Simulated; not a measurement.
Computed results, one entry a study.

```cif
data_ir
_symmetry_space_group_name_H-M 'P 1'
_symmetry_Int_Tables_number 1
_cell_length_a 10.6700
_cell_length_b 12.2730
_cell_length_c 2.6153
_cell_angle_alpha 90.000
_cell_angle_beta 90.000
_cell_angle_gamma 90.000
_cell_volume 342.47
loop_
_atom_site_label
_atom_site_type_symbol
_atom_site_fract_x
_atom_site_fract_y
_atom_site_fract_z
_atom_site_occupancy
Ir1 Ir 0.29923 0.30330 0.00000 1
Ir2 Ir 0.33684 0.50000 0.00000 1
Ir3 Ir 0.70077 0.30330 0.00000 1
Ir4 Ir 0.66316 0.50000 0.00000 1
Ir5 Ir 0.50000 0.36944 0.50000 1
Ir6 Ir 0.50000 0.63056 0.50000 1
Ir7 Ir 0.29923 0.69670 0.00000 1
Ir8 Ir 0.70077 0.69670 0.00000 1
_calc_subject 'The perfect Ir wire along [110], 8 atoms a period'
_calc_method 'DFT PBE, plane waves, PAW; relaxation of a wire's period; PAW set soft_1 (and 1 further level or step)'
_calc_program 'unnamed code'
_calc_settings_of_one_run 'cutoff 420 eV, 1×1×30 k-mesh, Fermi-Dirac occupations, smearing width 0.05 eV, PAW set soft 1'
_calc_cost '2 runs, 94 s in all on 4 threads of Arm Neoverse V1, shared host (the runs of this entry)'
_calc_notes 'Values taken over the cell’s volume include its vacuum. Spin-orbit coupling is left out. Spin-orbit coupling is left out, which matters for the bands of heavy atoms.'
_calc_cell_length_pbe '2.615 Å'
_calc_ballistic_conductance_by_band_crossings_a_lower_bound_pbe '11 G₀'
```

[Logs are printed without paths, hosts, clocks, repeated set-up lines and the standing remarks that a program may print on its own settings, such as how far it seeks lower states.]

[Hosts, paths, dates, database ids (printed as entryN), source tags and the programs' standing remarks are cut or masked in the printed files.]
